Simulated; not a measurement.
# Li2O (111) on ZrC(111): work function and capacitance

How does Li2O (111) on ZrC(111) act as a gate dielectric or work-function layer?

Method: plane-wave DFT, PBEsol, built-in PAW.

## 1. Set-up

The cell holds 7 atoms: 4 Zr and 3 C. Its edges and angles: a = 3.267 Å, b = 3.267 Å, c = 26.253 Å, α = 90.0°, β = 90.0°, γ = 120.0°. Vacuum lies along c.

## 2. The bare metal

The metal alone, strained to the film's lattice, gives the work function from which the change is counted. The dipole correction removes the false field that a one-sided slab makes across the periodic vacuum, so each face gets a flat vacuum level of its own.

input.yaml

```yaml
crystal:
  lattice:
    - [3.26683333, 0.0, 0.0]
    - [-1.63341666, 2.82916065, 0.0]
    - [0.0, 0.0, 26.2532156102]
  atoms:
    - { symbol: Zr, position: [0.66666667, 0.33333333, 0.3428151482] }
    - { symbol: C, position: [0.0, 0.0, 0.3952100988] }
    - { symbol: Zr, position: [0.33333333, 0.66666667, 0.4476050494] }
    - { symbol: C, position: [0.66666667, 0.33333333, 0.5] }
    - { symbol: Zr, position: [0.0, 0.0, 0.5523949506] }
    - { symbol: C, position: [0.33333333, 0.66666667, 0.6047899012] }
    - { symbol: Zr, position: [0.66666667, 0.33333333, 0.6571848518] }
kpoints:
  mp_grid: { grid: [12, 12, 1] }
hamiltonian:
  xc: pbesol
scf:
  occupations: { method: fermi_dirac, width: 0.1 }
  convergence: { dr2_threshold: 1.0e-09 }
efield:
  axis: 3
  dipole_correction: true
  ramp_position: 0.97
  ramp_width: 0.06
relax:
  f_tol: 0.01
  max_steps: 90
  constraints: [{ sites: [0, 1, 2] }]
output:
  write_potential: true
  write_density: true
  volumetric_format: npy
```

The run is started by

```bash
dft run input.yaml --threads 4 --pin off --max-ram 8192MiB --backend cpu --events-out ev --progress --plain --runs-dir out
```

Numbers of over 12 decimals in the logs are rounded to 6 here.

What it wrote:

```text
Engine: dft, x86_64-unknown-linux-gnu
Pseudopotentials: kind: paw
Pseudopotential: Zr, paw, valence charge 12, recommended cutoff 420 eV (normal), Zr.paw
Pseudopotential: C, paw, valence charge 4, recommended cutoff 420 eV (normal), C.paw
Functional definition: PBEsol
  exchange = pbesol_x
  correlation = pbesol_c
Crystal: 7 atoms, lattice volume = 242.643 Å³
Basis set: ecut = 420 eV, 4803 PW (Γ), exchange–correlation on 48×48×360 points (8 copies of the dense FFT grid, shifted against one another)
Bands: 37, of which v1, the nominal top of the filled ones, is band 30 counted from 1 (29 counted from 0)
Symmetry: 6 space group operations
k-points: 19 of 144 (time reversal used)
Non-local potential: Zr, projectors of the file, l = 0: 3, l = 1: 2, l = 2: 2, l = 3: 2
Non-local potential: C, projectors of the file, l = 0: 2, l = 1: 2, l = 2: 1
PAW form: soft (Blöchl's): semilocal exchange-correlation on the pseudo side does not see the compensation charge
PAW frozen core: Zr, regenerated for the run's functional, and the local potential with it (the file was generated under x = pbe(κ = 0.804, μ = 0.219515), c = pbe(β = 0.066725))
PAW frozen core: C, regenerated for the run's functional, and the local potential with it (the file was generated under x = pbe(κ = 0.804, μ = 0.219515), c = pbe(β = 0.066725))
PAW one-centre angular grid: Zr, 590 points (default); XC on 64 Gauss nodes
PAW one-centre angular grid: C, 110 points (default); XC on 64 Gauss nodes
Initial density: superposition of atomic densities (neutral atoms: chi_scale 0, normalization atom), corrected by the library's trained network
Initial wavefunctions: pseudopotential atomic-orbital guess
Functional: x = pbesol(κ = 0.804, μ = 0.123457), c = pbesol(β = 0.046)
SCF iter   1: F=—  HF=-17258.028229 eV  |F-HF|=—  |Δ(HF+E_count)|=         —  Δρ=5.80e-3  dr2=7.64e-1  ethr=1.77e-3  p=0.000 e·Å  D=1.67e-13 V/Å  ΔV_dip=-0.00 eV  dr2_dipole=1.17e-6  V_vac-E_F(+/−)=4.73/4.73 eV  ⟨swp⟩=6.9  Hψ=3214  notcnv=0
efield: sawtooth ramp at fractional position 0.9700 (set: `efield.ramp_position`, or a place that a band, a saddle search or an elastic batch's reference lends), width 0.0600; the density the first Hamiltonian is built on has a dipole p = 0.000 e·Å; the dipole correction subtracts the counter field D = 1.67e-13 V/Å, which shifts the + side's vacuum level by -0.00 eV against the − side's; the planar-averaged density in the ramp window peaks in size at 1.7e-5 e/Å³
preconditioner: auto → LDOS  [metal: Δε(μ)=0.039 eV  Ē_g=5.859 eV  σ=0.100 eV  W_gap=0.10  n_scr=18 (ndim 8)  ℏωp=12.6 eV  f_vac=0.512  D(μ)=5.98/eV (n_scr^D=16)  β→1.0]
SCF iter   2: F=—  HF=-17257.977835 eV  |F-HF|=—  |Δ(HF+E_count)|=   5.04e-2  Δρ=2.98e-3  dr2=2.93e-2  ethr=1.27e-3  p=-0.000 e·Å  D=-6.34e-5 V/Å  ΔV_dip=0.00 eV  dr2_dipole=1.93e-6  V_vac-E_F(+/−)=4.44/4.44 eV  ⟨swp⟩=2.6  Hψ=1031  notcnv=0
SCF iter   3: F=—  HF=-17257.977005 eV  |F-HF|=—  |Δ(HF+E_count)|=   8.30e-4  Δρ=9.84e-4  dr2=3.99e-3  ethr=4.88e-5  p=-0.000 e·Å  D=-1.75e-5 V/Å  ΔV_dip=0.00 eV  dr2_dipole=1.84e-7  V_vac-E_F(+/−)=4.44/4.44 eV  ⟨swp⟩=2.0  Hψ=1140  notcnv=0
SCF iter   4: F=—  HF=-17257.976685 eV  |F-HF|=—  |Δ(HF+E_count)|=   3.20e-4  Δρ=3.06e-4  dr2=3.71e-4  ethr=6.65e-6  p=-0.000 e·Å  D=-8.52e-6 V/Å  ΔV_dip=0.00 eV  dr2_dipole=4.55e-9  V_vac-E_F(+/−)=4.42/4.42 eV  ⟨swp⟩=2.1  Hψ=1048  notcnv=0
SCF iter   5: F=—  HF=-17257.976736 eV  |F-HF|=—  |Δ(HF+E_count)|=   5.02e-5  Δρ=1.15e-4  dr2=5.16e-5  ethr=6.18e-7  p=-0.000 e·Å  D=-3.97e-6 V/Å  ΔV_dip=0.00 eV  dr2_dipole=1.10e-9  V_vac-E_F(+/−)=4.41/4.41 eV  ⟨swp⟩=2.2  Hψ=1126  notcnv=0
SCF iter   6: F=—  HF=-17257.976749 eV  |F-HF|=—  |Δ(HF+E_count)|=   1.32e-5  Δρ=3.71e-5  dr2=4.35e-6  ethr=8.61e-8  p=-0.000 e·Å  D=-1.09e-6 V/Å  ΔV_dip=0.00 eV  dr2_dipole=1.32e-9  V_vac-E_F(+/−)=4.41/4.41 eV  ⟨swp⟩=2.2  Hψ=1150  notcnv=0
SCF iter   7: F=—  HF=-17257.976602 eV  |F-HF|=—  |Δ(HF+E_count)|=   1.47e-4  Δρ=8.02e-6  dr2=3.02e-7  ethr=7.26e-9  p=-0.000 e·Å  D=-4.39e-7 V/Å  ΔV_dip=0.00 eV  dr2_dipole=6.53e-11  V_vac-E_F(+/−)=4.40/4.40 eV  ⟨swp⟩=2.6  Hψ=1293  notcnv=0
SCF iter   8: F=—  HF=-17257.976602 eV  |F-HF|=—  |Δ(HF+E_count)|=   1.89e-7  Δρ=2.76e-6  dr2=4.18e-8  ethr=5.03e-10  p=-0.000 e·Å  D=-2.23e-7 V/Å  ΔV_dip=0.00 eV  dr2_dipole=1.23e-12  V_vac-E_F(+/−)=4.40/4.40 eV  ⟨swp⟩=2.7  Hψ=1340  notcnv=0
SCF iter   9: F=—  HF=-17257.976602 eV  |F-HF|=—  |Δ(HF+E_count)|=   4.89e-8  Δρ=9.37e-7  dr2=4.22e-9  ethr=6.96e-11  p=-0.000 e·Å  D=-6.37e-8 V/Å  ΔV_dip=0.00 eV  dr2_dipole=1.45e-12  V_vac-E_F(+/−)=4.40/4.40 eV  ⟨swp⟩=2.9  Hψ=1240  notcnv=0
SCF iter  10: F=-17257.976602 eV  HF=-17257.976602 eV  |F-HF|=1.96e-10  |Δ(HF+E_count)|=   2.85e-9  Δρ=3.56e-7  dr2=6.44e-10  ethr=1.67e-12  p=-0.000 e·Å  D=-2.07e-8 V/Å  ΔV_dip=0.00 eV  dr2_dipole=1.21e-14  V_vac-E_F(+/−)=4.40/4.40 eV  ⟨swp⟩=8.6  Hψ=4506  notcnv=0
SCF 1 converged in 10 iterations: F = -17257.976602 eV  dr2 = 6.44e-10
  greatest PAW one-centre occupation: 0.997 electrons in one spin orbital (limit 2), on the Zr atom at site 6 (counted from 0), in its partial waves of l = 0
relax step   1: F+E_penalty+E_count = -17257.97660218 eV  Δ(F+E_penalty+E_count) = +0.000e0 eV  max|allowed force component| = 2.026e0 eV/Å  Δτ_max = 0.0000 Å  (10 SCF iters, accepted)
Initial density: handed on by an earlier stage of this run
Initial wavefunctions: those handed on with the density
iter 1 solved again at ethr=1.03e-3 eV; its pass at ethr=3.10e-3 eV (dr2=6.20e-1 eV) is discarded
SCF iter   1: F=—  HF=-17258.282095 eV  |F-HF|=—  |Δ(HF+E_count)|=         —  Δρ=8.60e-3  dr2=4.14e-1  ethr=1.03e-3  p=0.000 e·Å  D=1.08e-8 V/Å  ΔV_dip=-0.00 eV  dr2_dipole=7.31e-2  V_vac-E_F(+/−)=4.39/4.39 eV  ⟨swp⟩=1.2  Hψ=2642  notcnv=0
efield: sawtooth ramp at fractional position 0.9700 (set: `efield.ramp_position`, or a place that a band, a saddle search or an elastic batch's reference lends), width 0.0600; the density the first Hamiltonian is built on has a dipole p = 0.000 e·Å; the dipole correction subtracts the counter field D = 1.08e-8 V/Å, which shifts the + side's vacuum level by -0.00 eV against the − side's; the planar-averaged density in the ramp window peaks in size at 7.2e-7 e/Å³
preconditioner: auto → LDOS  [metal: Δε(μ)=0.009 eV  Ē_g=5.993 eV  σ=0.100 eV  W_gap=0.02  n_scr=18 (ndim 8)  ℏωp=12.6 eV  f_vac=0.524  D(μ)=5.60/eV (n_scr^D=16)  β→1.0]
[...]
SCF iter   9: F=—  HF=-17258.256495 eV  |F-HF|=—  |Δ(HF+E_count)|=   7.42e-8  Δρ=2.45e-6  dr2=4.14e-8  ethr=3.43e-10  p=-0.005 e·Å  D=-3.63e-3 V/Å  ΔV_dip=0.10 eV  dr2_dipole=9.88e-9  V_vac-E_F(+/−)=4.50/4.40 eV  ⟨swp⟩=2.4  Hψ=1084  notcnv=0
SCF iter  10: F=—  HF=-17258.256495 eV  |F-HF|=—  |Δ(HF+E_count)|=   3.06e-8  Δρ=1.17e-6  dr2=4.59e-9  ethr=6.90e-11  p=-0.005 e·Å  D=-3.64e-3 V/Å  ΔV_dip=0.10 eV  dr2_dipole=6.24e-10  V_vac-E_F(+/−)=4.50/4.40 eV  ⟨swp⟩=2.0  Hψ=975  notcnv=0
SCF iter  11: F=-17258.256495 eV  HF=-17258.256495 eV  |F-HF|=1.40e-9  |Δ(HF+E_count)|=   1.66e-8  Δρ=4.16e-7  dr2=5.59e-10  ethr=1.67e-12  p=-0.005 e·Å  D=-3.64e-3 V/Å  ΔV_dip=0.10 eV  dr2_dipole=2.86e-11  V_vac-E_F(+/−)=4.50/4.40 eV  ⟨swp⟩=9.2  Hψ=4611  notcnv=0
SCF 3 converged in 11 iterations: F = -17258.256495 eV  dr2 = 5.59e-10
relax step   3: F+E_penalty+E_count = -17258.25649472 eV  Δ(F+E_penalty+E_count) = -3.135e-2 eV  max|allowed force component| = 8.664e-1 eV/Å  Δτ_max = 0.1343 Å  (11 SCF iters, accepted)
[...]
relax step   4: F+E_penalty+E_count = -17258.27768481 eV  Δ(F+E_penalty+E_count) = -2.119e-2 eV  max|allowed force component| = 6.382e-2 eV/Å  Δτ_max = 0.0425 Å  (10 SCF iters, accepted)
[...]
relax step   5: F+E_penalty+E_count = -17258.27792471 eV  Δ(F+E_penalty+E_count) = -2.399e-4 eV  max|allowed force component| = 2.180e-2 eV/Å  Δτ_max = 0.0099 Å  (9 SCF iters, accepted)
SCF iter   1: F=—  HF=-17258.278114 eV  |F-HF|=—  |Δ(HF+E_count)|=         —  Δρ=1.11e-4  dr2=2.43e-4  ethr=3.96e-6  p=-0.005 e·Å  D=-3.46e-3 V/Å  ΔV_dip=0.09 eV  dr2_dipole=7.18e-5  V_vac-E_F(+/−)=4.49/4.40 eV  ⟨swp⟩=1.1  Hψ=1009  notcnv=0
efield: sawtooth ramp at fractional position 0.9700 (set: `efield.ramp_position`, or a place that a band, a saddle search or an elastic batch's reference lends), width 0.0600; the density the first Hamiltonian is built on has a dipole p = -0.005 e·Å; the dipole correction subtracts the counter field D = -3.46e-3 V/Å, which shifts the + side's vacuum level by +0.09 eV against the − side's; the planar-averaged density in the ramp window peaks in size at 6.4e-7 e/Å³
preconditioner: auto → LDOS  [metal: Δε(μ)=0.056 eV  Ē_g=5.970 eV  σ=0.100 eV  W_gap=0.14  n_scr=18 (ndim 8)  ℏωp=12.6 eV  f_vac=0.521  D(μ)=5.23/eV (n_scr^D=16)  β→1.0]
SCF iter   2: F=—  HF=-17258.278103 eV  |F-HF|=—  |Δ(HF+E_count)|=   1.09e-5  Δρ=7.59e-5  dr2=5.14e-5  ethr=4.05e-7  p=-0.005 e·Å  D=-3.48e-3 V/Å  ΔV_dip=0.09 eV  dr2_dipole=5.57e-9  V_vac-E_F(+/−)=4.50/4.40 eV  ⟨swp⟩=2.0  Hψ=1026  notcnv=0
SCF iter   3: F=—  HF=-17258.278106 eV  |F-HF|=—  |Δ(HF+E_count)|=   3.09e-6  Δρ=1.62e-5  dr2=2.59e-6  ethr=8.57e-8  p=-0.005 e·Å  D=-3.47e-3 V/Å  ΔV_dip=0.09 eV  dr2_dipole=2.38e-8  V_vac-E_F(+/−)=4.50/4.40 eV  ⟨swp⟩=2.0  Hψ=988  notcnv=0
SCF iter   4: F=—  HF=-17258.277953 eV  |F-HF|=—  |Δ(HF+E_count)|=   1.53e-4  Δρ=3.38e-6  dr2=6.49e-8  ethr=4.31e-9  p=-0.005 e·Å  D=-3.48e-3 V/Å  ΔV_dip=0.09 eV  dr2_dipole=4.83e-10  V_vac-E_F(+/−)=4.50/4.40 eV  ⟨swp⟩=3.1  Hψ=1106  notcnv=0
SCF iter   5: F=—  HF=-17258.277953 eV  |F-HF|=—  |Δ(HF+E_count)|=   3.09e-8  Δρ=1.46e-6  dr2=9.07e-9  ethr=1.08e-10  p=-0.005 e·Å  D=-3.48e-3 V/Å  ΔV_dip=0.09 eV  dr2_dipole=2.98e-14  V_vac-E_F(+/−)=4.50/4.40 eV  ⟨swp⟩=3.1  Hψ=1294  notcnv=0
SCF iter   6: F=—  HF=-17258.277953 eV  |F-HF|=—  |Δ(HF+E_count)|=   2.47e-8  Δρ=4.96e-7  dr2=1.32e-9  ethr=1.51e-11  p=-0.005 e·Å  D=-3.49e-3 V/Å  ΔV_dip=0.09 eV  dr2_dipole=2.09e-11  V_vac-E_F(+/−)=4.50/4.40 eV  ⟨swp⟩=2.1  Hψ=951  notcnv=0
SCF iter   7: F=-17258.277953 eV  HF=-17258.277953 eV  |F-HF|=3.46e-10  |Δ(HF+E_count)|=   2.94e-9  Δρ=1.42e-7  dr2=1.13e-10  ethr=1.67e-12  p=-0.005 e·Å  D=-3.49e-3 V/Å  ΔV_dip=0.09 eV  dr2_dipole=1.18e-13  V_vac-E_F(+/−)=4.50/4.40 eV  ⟨swp⟩=8.4  Hψ=4294  notcnv=0
SCF 6 converged in 7 iterations: F = -17258.277953 eV  dr2 = 1.13e-10
relax step   6: F+E_penalty+E_count = -17258.27795323 eV  Δ(F+E_penalty+E_count) = -2.852e-5 eV  max|allowed force component| = 5.568e-4 eV/Å  Δτ_max = 0.0016 Å  (7 SCF iters, accepted)
NSCF: frozen V_eff on 19 k-points
the band table was solved once a step of the walk had ended and its energy, with any forces and stress, was formed, with the checks that follow a solve (3138 applications of the Hamiltonian). They found nothing against the state; the energy, forces and stress were not computed again (output.eigenvalues in the input reference)
WARN: The output density's exchange-correlation potential varies sharply where the density is thin. Do not read a vacuum level from v_tot or v_xc, or from such a field of the output density. On a cell that repeats whose density bears no net charge and no dipole along the vacuum's axis use v_es (v_loc + v_h of the components); under efield.dipole_correction with no amplitude use v_es + v_field, which holds any externa [...]
SCF converged after 7 iterations
Free energy (F): -17258.277953 eV
Harris-Foulkes:  -17258.277953 eV  (|F-HF|=3.46e-10)
Internal energy: -17258.104744 eV  (E = F + TS)
E sigma→0 (E₀):  -17258.191348 eV
Entropy (-TS):   -0.173210 eV (-24.744 meV/atom)
Fermi energy:    3.698342 eV
Dipole field:    D = -0.003491 V/Å  (p = -0.004682 e·Å, saw-weighted, corrected)
Work function:   Φ+ = 4.4955 eV   Φ− = 4.4038 eV
Levels:          The Fermi level and band energies are counted from a zero that moves with the ramp; work functions are not
--- Per-component energies (eV) ---
  E_band       = -915.755522
  E_kinetic    = 1602.741110
  E_local      = -61565.899314  (includes V_loc(G=0)·N_el)
  E_nonlocal   = 402.414884
  E_hartree    = 29966.324752
  E_xc         = -789.004019
  E_vxc        = -944.722137  (∫ρ·V_xc dr)
  E_paw        = -11883.585177  (= ΣΔE_a)
  E_vpaw       = -342.925485  (= ΣTr[D̂ρ^β])
  E_aug_tail   = 0.000114  (compensation charges beyond the density's cutoff)
  E_efield     = 0.000008  (sawtooth field / dipole correction)
  E_vefield    = -0.015533  (∫n·V_field dr)
  E_ewald      = 25008.176716
  E_core_change = 0.726183  (= ΣΔE_core)
  E_smearing   = -0.173210  (= −TS)
  E_closure    = 0.000000  (closes the sum)
  Σ components = -17258.277953   (vs F -17258.277953, Δ=0.00e0)
--- Forces (eV/Å), atoms counted from 1 ---
  atom   1  Zr    -0.00000000     0.00000000     2.19797837
  atom   2  C     -0.00000000    -0.00000000    -1.76682479
  atom   3  Zr    -0.00000000    -0.00000000    -0.43056322
  atom   4  C      0.00000000     0.00000000    -0.00028119
  atom   5  Zr     0.00000000     0.00000000    -0.00034085
  atom   6  C      0.00000000     0.00000000    -0.00053245
  atom   7  Zr     0.00000000     0.00000000     0.00055679
  max |Σ_I F_I| component: 7.33e-6 eV/Å
--- Band table (eV; the first three rows and the last of 19) ---
  k-point 0: bands = [... 26 lower, 2.6294, 2.6294, 3.0802, 3.2591, 4.0965, 4.6065, 4.6065, 5.4464, ... 3 higher]
  k-point 1: bands = [... 26 lower, 2.2120, 2.5748, 3.1397, 3.3003, 4.1008, 4.3632, 4.7428, 5.0496, ... 3 higher]
  k-point 2: bands = [... 26 lower, 1.7172, 2.4399, 3.0663, 3.3130, 3.5802, 4.4588, 4.6775, 5.1407, ... 3 higher]
  k-point 18: bands = [... 26 lower, 1.0670, 1.2684, 3.5930, 3.6718, 3.9542, 4.1576, 5.8747, 6.4728, ... 3 higher]
--- Relaxed structure (6 steps of the walk, 6 accepted, 0 SCFs on fresh bases) ---
  F+E_penalty+E_count = -17258.27795323 eV   max|allowed force component| = 5.568e-4 eV/Å
  atoms:
    - { symbol: Zr, position: [0.666667, 0.333333, 0.342815] }
    - { symbol: C, position: [5.2112509285377527e-17, 5.286776313154905e-17, 0.395210] }
    - { symbol: Zr, position: [0.333333, 0.666667, 0.447605] }
    - { symbol: C, position: [0.666667, 0.333333, 0.498947] }
    - { symbol: Zr, position: [5.2112509286722387e-17, 5.2867763130204207e-17, 0.547963] }
    - { symbol: C, position: [0.333333, 0.666667, 0.604916] }
    - { symbol: Zr, position: [0.666667, 0.333333, 0.647788] }
```

The job ended after 67 s (4 threads of Intel Xeon at 2.50GHz (Skylake/Cascade Lake), shared host; peak memory 0.65 GiB).

Step by step:

| step | energy less that of the first step (eV) | largest force component (eV/Å) |
| --- | --- | --- |
| 1 | 0.0000 | 2.0260 |
| 2 | -0.2485 | 1.2619 |
| 3 | -0.2799 | 0.8664 |
| 4 | -0.3011 | 0.0638 |
| 5 | -0.3013 | 0.0218 |
| 6 | -0.3014 | 0.0006 |

Forces are held to the 6 operations that the run works with; a distortion that breaks them can't arise in this run.

The atoms that moved most (Å):

| atom | dx | dy | dz | length |
| --- | --- | --- | --- | --- |
| Zr7 | 0.000 | 0.000 | -0.247 | 0.247 |
| Zr5 | 0.000 | 0.000 | -0.116 | 0.116 |
| C4 | 0.000 | 0.000 | -0.028 | 0.028 |

The relaxed structure:

```cif
data_structure
_symmetry_space_group_name_H-M 'P 1'
_symmetry_Int_Tables_number 1
_cell_length_a 3.2668
_cell_length_b 3.2668
_cell_length_c 26.2532
_cell_angle_alpha 90.000
_cell_angle_beta 90.000
_cell_angle_gamma 120.000
_cell_volume 242.64
loop_
_atom_site_label
_atom_site_type_symbol
_atom_site_fract_x
_atom_site_fract_y
_atom_site_fract_z
_atom_site_occupancy
Zr1 Zr 0.66667 0.33333 0.34282 1
C2 C 0.00000 0.00000 0.39521 1
Zr3 Zr 0.33333 0.66667 0.44761 1
C4 C 0.66667 0.33333 0.49895 1
Zr5 Zr 0.00000 0.00000 0.54796 1
C6 C 0.33333 0.66667 0.60492 1
Zr7 Zr 0.66667 0.33333 0.64779 1
```

This step gave:

```
energy at zero smearing        : -17258.1913 eV
work function, upper face      : 4.496 eV
work function, lower face      : 4.404 eV
dipole along the normal        : -0.004682 e·Å
step between the vacuum levels : 0.09167 eV
```

Running mean over 2.751 and then 2.667 Å of the planar mean; the ramp of the sawtooth is left out. Table of electron's electrostatic potential energy less the Fermi level by z:

| z (Å) | electron's electrostatic potential energy less the Fermi level (eV) |
| --- | --- |
| 4 | 4.39 |
| 5 | 4.28 |
| 6 | 3.52 |
| 7 | 0.520 |
| 8 | -4.02 |
| 9 | -8.01 |
| 10 | -9.54 |
| 11 | -9.80 |
| 12 | -9.99 |
| 13 | -10.1 |
| 14 | -10.2 |
| 15 | -10.3 |
| 16 | -10.3 |
| 17 | -8.55 |
| 18 | -4.28 |
| 19 | 0.508 |
| 20 | 3.56 |
| 21 | 4.36 |
| 22 | 4.48 |
| 23 | 4.49 |

The relaxation took 6 steps and lowered the energy by 0.30 eV; the largest force on the free atoms ends at 5.6e-4 eV/Å.

The work function of the upper face is 4.50 eV.

(Continued in part 2 of 4.)

[Logs are printed without paths, hosts, clocks, repeated set-up lines and the standing remarks that a program may print on its own settings, such as how far it seeks lower states.]

[Hosts, paths, dates, database ids (printed as entryN), source tags and the programs' standing remarks are cut or masked in the printed files.]

[Maps of the electrostatic potential energy from the program leave out the sawtooth potential of an applied field or a dipole correction, so their vacuum need not be flat; planar profiles and work functions include it.]
